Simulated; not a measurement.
Consider GaN (honeycomb multilayer).

The cell holds 4 atoms: 2 Ga and 2 N. Cell: a = 3.267 Å, b = 3.267 Å, c = 28.100 Å, α = 90.0°, β = 90.0°, γ = 120.0°. Regions: layer 1 (GaN-hc), 2 atoms (1 Ga and 1 N); layer 2 (GaN-hc), 2 atoms (1 Ga and 1 N). Vacuum lies along c.

```xyz
4
Lattice="3.2667 0.0000 0.0000 -1.6333 2.8290 0.0000 0.0000 0.0000 28.1000" Properties=species:S:1:pos:R:3
Ga    0.0000    1.8860   12.8967
N     1.6333    0.9430   12.8254
Ga    1.6333    0.9430   15.2033
N     0.0000    1.8860   15.2746
```

The structure was relaxed with PBE-D3(BJ). The runs that relaxed it are not among those shown.

Gaps computed with an electronic-structure code without a self-energy: PBE 2.04 eV, PBE+SOC 2.04 eV and HSE06 3.30 eV.

Estimate the G0W0@PBE gap with 6×6×1 mesh, 309 empty bands, screening to 65 eV, PAW set soft_1 files.

About 3.64 eV: on its mesh the run moves the gap from 2.10 eV by +1.60 eV, and the mesh misses the edges by 0.06 eV. Among the scalar-relativistic levels given, HSE06 is nearest (−0.34 eV). Bands and cutoff are finite, so the gap is not at the basis limit. The miss can reach some tenths of an eV and take either sign; the mesh is an error of its own. The mesh in the plane is coarse for a sheet; gap and any exciton binding can still move on denser ones. The many-body steps are scalar-relativistic: spin-orbit coupling is not in them.

Wall times in the study that this comes from, which may hold more runs than are used here (GaN, 4 atoms, k-mesh 6×6×1, cutoff 420 eV), all on 4 threads of Arm Neoverse V2, shared host:

| run | level | empty bands | screening cutoff | frequencies | wall time |
| --- | --- | --- | --- | --- | --- |
| SCF and bands | PBE | – | – | – | 1.7 s |
| G0W0 | PBE | 309 | 65 eV | contour deformation | 41 s |
| SCF and bands | HSE06 | – | – | – | 36 s |
| SCF and bands | PBE, spin-orbit | – | – | – | 6 s |

[Paths, hosts, dates, memory and timing lines, banners, echoed tables and standing remarks are left out of the program output.]

[Logs are printed without paths, hosts, clocks, repeated set-up lines and the standing remarks that a program may print on its own settings, such as how far it seeks lower states.]

[Runs of the session that timed out or met a known fault of the program may be left out.]

[Cells called generated may have been cut or substituted from an entry of the Crystallography Open Database or the Materials Project.]

[Hosts, paths, dates, database ids (printed as entryN), source tags and the programs' standing remarks are cut or masked in the printed files.]
